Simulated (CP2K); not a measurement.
Two runs for the N K edge of pyridinium. Run A: CP2K XAS_TDP, all-electron GAPW, PBEh(45%), aug-cc-pVDZ, TDA, no relativity. Run B differs in one setting.

First lines with a strength over 0.0015. A:

```
                    atom  energy (eV)  states  strength, one atom
N4 (bonded to 2 C and H)       397.14       1              0.0394
                               401.01       1              0.0207
                               403.59       1              0.0068
                               404.03       1              0.0071
                               404.51       1              0.0025
```

B:

```
                    atom  energy (eV)  states  strength, one atom
N4 (bonded to 2 C and H)       397.69       1              0.0394
                               401.57       1              0.0207
                               404.15       1              0.0066
                               404.58       1              0.0071
                               405.06       1              0.0024
```

Q: Which was it: the basis, scalar relativity switched on, GW2X switched on, the functional?

Scalar relativity switched on. Relativity shifts all lines of an element by nearly the same amount and keeps their strengths. Against PBEh(45%) in aug-cc-pVDZ, the leading line moves by +0.55 eV, to 397.69 eV.

What the underlying runs cost (CP2K, core-level spectrum, PBEh(45%), all-electron, C5H6N, 12 atoms, charge +1, basis aug-cc-pVDZ): 2 runs, 49 s each, on 4 threads of Arm Neoverse V1, shared host.

[Banner, clock and machine lines of the logs are left out without a mark of their own.]

[Logs are printed without paths, hosts, clocks, repeated set-up lines and the standing remarks that a program may print on its own settings, such as how far it seeks lower states.]

[Hosts, paths, dates, database ids (printed as entryN), source tags and the programs' standing remarks are cut or masked in the printed files.]
